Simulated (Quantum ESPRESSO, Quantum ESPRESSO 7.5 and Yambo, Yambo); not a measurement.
# WO2 (2H monolayer): G0W0 with Yambo, start to end

Aim: the G0W0 gap of WO2 (2H monolayer) on PBE, step by step.

Calculated with Quantum ESPRESSO 7.5 and Yambo 5.3.0; PBE and many-body steps on it, plane waves.

Most raw output is cut from this account.

## 1. The structure

The cell holds 3 atoms: 1 W and 2 O. Cell: a = 2.834 Å, b = 2.834 Å, c = 15.000 Å, α = 90.0°, β = 90.0°, γ = 120.0°. Vacuum lies along c.

As a file:

```cif
data_structure
_symmetry_space_group_name_H-M 'P 1'
_symmetry_Int_Tables_number 1
_cell_length_a 2.8339
_cell_length_b 2.8339
_cell_length_c 15.0000
_cell_angle_alpha 90.000
_cell_angle_beta 90.000
_cell_angle_gamma 120.000
_cell_volume 104.32
loop_
_atom_site_label
_atom_site_type_symbol
_atom_site_fract_x
_atom_site_fract_y
_atom_site_fract_z
_atom_site_occupancy
W1 W 0.33333 0.66667 0.50000 1
O2 O 0.66667 0.33333 0.58230 1
O3 O 0.66667 0.33333 0.41770 1
```

The structure was relaxed with PBE. The runs that relaxed it are not among those shown. Spin-orbit coupling is left out unless a step names it.

## 2. Ground state

This step: Quantum ESPRESSO 7.5; DFT, PBE, plane waves, norm-conserving pseudopotentials.

The ground-state density comes first.

pw.in

```
&control
  calculation = 'scf'
  prefix = 'x'
  outdir = 'o'
  pseudo_dir = 'pseudo'
/
&system
  ibrav = 0
  nat = 3
  ntyp = 2
  ecutwfc = 72.0
  nbnd = 18
  force_symmorphic = .true.
/
&electrons
  conv_thr = 1e-10
  electron_maxstep = 80
  mixing_beta = 0.5
/
ATOMIC_SPECIES
  W 183.84 W.upf
  O 15.999 O.upf
CELL_PARAMETERS angstrom
  2.8338683982 -0.0000000000 0.0000000000
  -1.4169341991 2.4542020238 0.0000000000
  0.0000000000 0.0000000000 15.0000000000
ATOMIC_POSITIONS crystal
  W 0.3333333333 0.6666666667 0.5000000000
  O 0.6666666667 0.3333333333 0.5822991470
  O 0.6666666667 0.3333333333 0.4177008530
K_POINTS automatic
  12 12 1 0 0 0
```

Launch:

```sh
$ OMP_NUM_THREADS=1 mpirun -n 4 pw.x -nk 4 -in pw.in > pw.out
```

It took 13 s on 4 MPI ranks of Arm Neoverse V1, shared host; peak memory 0.37 GiB; 50 s of CPU time.

Numbers from this step:

- total energy: -2965.4751 eV
- gap: 1.366 eV
- k of the valence top: 0, 0, 0
- k of the conduction bottom: 0.3333, 0.3333, 0
- least direct gap: 1.896 eV

The gap is indirect, with the least direct gap 0.53 eV higher.

## 3. Bands along the symmetry lines

The cheap functional maps the bands first; the places of the edges decide which points the dearer methods must see.

pw.in

```
&control
  calculation = 'bands'
  prefix = 'x'
  outdir = 'o'
  pseudo_dir = 'pseudo'
/
&system
  ibrav = 0
  nat = 3
  ntyp = 2
  ecutwfc = 72.0
  nbnd = 19
  force_symmorphic = .true.
/
&electrons
  conv_thr = 1e-9
  electron_maxstep = 80
  diago_full_acc = .true.
  diago_thr_init = 5e-6
/
ATOMIC_SPECIES
  W 183.84 W.upf
  O 15.999 O.upf
CELL_PARAMETERS angstrom
  2.8338683982 -0.0000000000 0.0000000000
  -1.4169341991 2.4542020238 0.0000000000
  0.0000000000 0.0000000000 15.0000000000
ATOMIC_POSITIONS crystal
  W 0.3333333333 0.6666666667 0.5000000000
  O 0.6666666667 0.3333333333 0.5822991470
  O 0.6666666667 0.3333333333 0.4177008530
K_POINTS crystal
  25
  0.00000000 0.00000000 0.00000000 1
  0.06250000 0.00000000 0.00000000 1
  0.12500000 0.00000000 0.00000000 1
  0.18750000 0.00000000 0.00000000 1
  0.25000000 0.00000000 0.00000000 1
  0.31250000 0.00000000 0.00000000 1
  0.37500000 0.00000000 0.00000000 1
  0.43750000 0.00000000 0.00000000 1
  0.50000000 0.00000000 0.00000000 1
  0.47916667 0.04166667 0.00000000 1
  0.45833333 0.08333333 0.00000000 1
  0.43750000 0.12500000 0.00000000 1
  0.41666666 0.16666666 0.00000000 1
  0.39583333 0.20833333 0.00000000 1
  0.37500000 0.25000000 0.00000000 1
  0.35416666 0.29166666 0.00000000 1
  0.33333333 0.33333333 0.00000000 1
  0.29166666 0.29166666 0.00000000 1
  0.25000000 0.25000000 0.00000000 1
  0.20833333 0.20833333 0.00000000 1
  0.16666666 0.16666666 0.00000000 1
  0.12500000 0.12500000 0.00000000 1
  0.08333333 0.08333333 0.00000000 1
  0.04166667 0.04166667 0.00000000 1
  0.00000000 0.00000000 0.00000000 1
```

It took 5.8 s on 4 MPI ranks; peak memory 0.29 GiB.

Numbers from this step:

```
gap                        : 1.366 eV
k of the valence top       : 0, 0, 0
k of the conduction bottom : 0.3333, 0.3333, 0
least direct gap           : 1.896 eV
```

The gap is 1.366 eV, as in the run before at this level.

Electronic bands along the path, in eV, zero at the top of the highest filled band:

| point | band 10 | band 11 | band 12 | band 13 | band 14 | band 15 | band 16 | band 17 |
| --- | --- | --- | --- | --- | --- | --- | --- | --- |
| Γ | -4.52 | -4.52 | -3.53 | 0.00 | 1.90 | 1.90 | 2.85 | 2.92 |
| halfway | -5.40 | -4.94 | -3.27 | -1.58 | 2.36 | 2.72 | 2.87 | 4.16 |
| M | -6.09 | -4.04 | -3.53 | -1.45 | 3.18 | 3.64 | 3.65 | 5.14 |
| halfway | -5.10 | -4.56 | -3.59 | -1.72 | 2.25 | 3.98 | 4.21 | 5.07 |
| K | -5.73 | -4.45 | -3.89 | -1.60 | 1.37 | 4.38 | 4.52 | 5.04 |
| halfway | -5.34 | -4.76 | -3.18 | -1.91 | 2.44 | 3.00 | 3.01 | 4.39 |
| Γ | -4.52 | -4.52 | -3.53 | 0.00 | 1.90 | 1.90 | 2.85 | 2.92 |

## 4. Empty states on the mesh, 9×9×1 mesh, 95 bands

The sums over transitions need many empty states on a uniform mesh; this step solves for them.

pw.in

```
&control
  calculation = 'nscf'
  prefix = 'x'
  outdir = 'o'
  pseudo_dir = 'pseudo'
/
&system
  ibrav = 0
  nat = 3
  ntyp = 2
  ecutwfc = 72.0
  nbnd = 95
  force_symmorphic = .true.
/
&electrons
  conv_thr = 1e-9
  electron_maxstep = 80
  diago_full_acc = .true.
  diago_thr_init = 5e-6
/
ATOMIC_SPECIES
  W 183.84 W.upf
  O 15.999 O.upf
CELL_PARAMETERS angstrom
  2.8338683982 -0.0000000000 0.0000000000
  -1.4169341991 2.4542020238 0.0000000000
  0.0000000000 0.0000000000 15.0000000000
ATOMIC_POSITIONS crystal
  W 0.3333333333 0.6666666667 0.5000000000
  O 0.6666666667 0.3333333333 0.5822991470
  O 0.6666666667 0.3333333333 0.4177008530
K_POINTS automatic
  9 9 1 0 0 0
```

Elapsed: 19 s, on 4 MPI ranks; peak memory 0.48 GiB; 77 s of CPU time.

Numbers from this step:

- gap: 1.366 eV
- k of the valence top: 0, 0, 0
- k of the conduction bottom: 0.3333, 0.3333, 0
- least direct gap: 1.896 eV
- k points computed: 12
- lowest point of the top converged band, above the valence top: 46.33 eV

On this mesh the gap is 1.366 eV.

## 5. Conversion and set-up

This step: Yambo 5.3.0; conversion and set-up on PBE, plane waves, norm-conserving pseudopotentials.

The states are converted to the many-body program's format and the q mesh is built.

Launch:

```sh
$ (cd o/x.save; p2y > p2y.log; mv SAVE ../..); yambo > setup.log
```

## 6. Screening and self-energy, 9×9×1 mesh, 95 bands, screening to 142.9 eV

Now the one-shot GW correction: screening in the RPA, then the self-energy of the levels asked for.

This step: G0W0 on PBE, plane waves, norm-conserving pseudopotentials.

gw1.in

```
HF_and_locXC
gw0
dyson
ppa
em1d
rim_cut
rim_w
RandQpts= 3000000
RandGvec= 100 RL
CUTGeo= "slab z"
RandGvecW= 9 RL
EXXRLvcs= 72 Ry
VXCRLvcs= 288 Ry
Chimod= "HARTREE"
% BndsRnXp
 1 | 95 |
%
NGsBlkXp= 10.5 Ry
% LongDrXp
 1 | 1 | 0 |
%
% GbndRnge
 1 | 95 |
%
DysSolver= "n"
ExtendOut
PPAPntXp= 27.21138 eV
% QPkrange
 1 | 1 | 12 | 15 |
 12 | 12 | 12 | 15 |
%
```

Launch:

```sh
$ OMP_NUM_THREADS=1 mpirun -n 4 yambo -F gw1.in -J gw1 -C gw1 > gw1.log
```

Numbers from this step:

- G0W0 gap on the points computed: 2.680 eV
- starting gap on the mesh: 1.366 eV
- k of the valence top: 0, 0, 0
- k of the conduction bottom: 0.3333, 0.3333, 0
- least direct G0W0 gap on the computed points: 3.355 eV
- Z at the valence top: 0.7783
- Z at the conduction bottom: 0.7859

The gap on the mesh goes from 1.37 eV to 2.68 eV, a correction of +1.31 eV.

Limits: finite bands, cutoff and mesh; no spin-orbit coupling. v1 is the top filled band, c1 the lowest empty one. The levels before and after the correction (eV, zero at the valence-band top of each column):

|  | conduction bottom | valence top |
| --- | --- | --- |
| Kohn-Sham | 1.37 | 0.00 |
| G0W0 | 2.68 | 0.00 |

|  | level | energy (eV) |
| --- | --- | --- |
| Kohn-Sham | Γ v2 | -3.532 |
| Kohn-Sham | Γ v1 | 0.000 |
| Kohn-Sham | Γ c1-c2 | 1.896 |
| Kohn-Sham | (0.333 0.333 0) v2 | -3.894 |
| Kohn-Sham | (0.333 0.333 0) v1 | -1.597 |
| Kohn-Sham | (0.333 0.333 0) c1 | 1.366 |
| Kohn-Sham | (0.333 0.333 0) c2 | 4.377 |
| G0W0 | Γ v2 | -3.970 |
| G0W0 | Γ v1 | 0.000 |
| G0W0 | Γ c1-c2 | 3.355 |
| G0W0 | (0.333 0.333 0) v2 | -4.285 |
| G0W0 | (0.333 0.333 0) v1 | -1.662 |
| G0W0 | (0.333 0.333 0) c1 | 2.680 |
| G0W0 | (0.333 0.333 0) c2 | 6.018 |

## 7. Where the time went

Times are wall times on the hardware named with each run, good to a factor of about two.

| step | time | memory (GiB) |
| --- | --- | --- |
| ground state | 13 s | 0.37 |
| bands along the symmetry lines | 5.8 s | 0.29 |
| empty states on the mesh | 19 s | 0.48 |

## 8. Outcome

```
PBE gap              : 1.37 eV, indirect
G0W0 gap on the mesh : 2.68 eV
GW settings          : 9×9×1 mesh, 95 bands, screening to 142.9 eV, Godby-Needs plasmon pole
known limits         : not at the basis limit; no spin-orbit coupling
```

G0W0 moves the gap on the mesh from 1.37 eV to 2.68 eV (+1.31 eV), with Z of 0.78 and 0.79 at the edges. Only 2 of the mesh's irreducible points were corrected, so a valley elsewhere could overtake. The dearest step here is «screening and self-energy». Bands and cutoff are finite, so the gap is not at the basis limit. The miss can reach some tenths of an eV and take either sign; the mesh is an error of its own. In the G0W0 run levels were corrected at 2 k points alone, so a gap called «on the mesh» is the least over those, and an edge elsewhere would be missed. The many-body steps are scalar-relativistic: spin-orbit coupling is not in them.

[Paths, hosts, dates, memory and timing lines, banners, echoed tables and standing remarks are left out of the program output.]

[Logs are printed without paths, hosts, clocks, repeated set-up lines and the standing remarks that a program may print on its own settings, such as how far it seeks lower states.]

[Runs of the session that timed out or met a known fault of the program may be left out.]

[Hosts, paths, dates, database ids (printed as entryN), source tags and the programs' standing remarks are cut or masked in the printed files.]
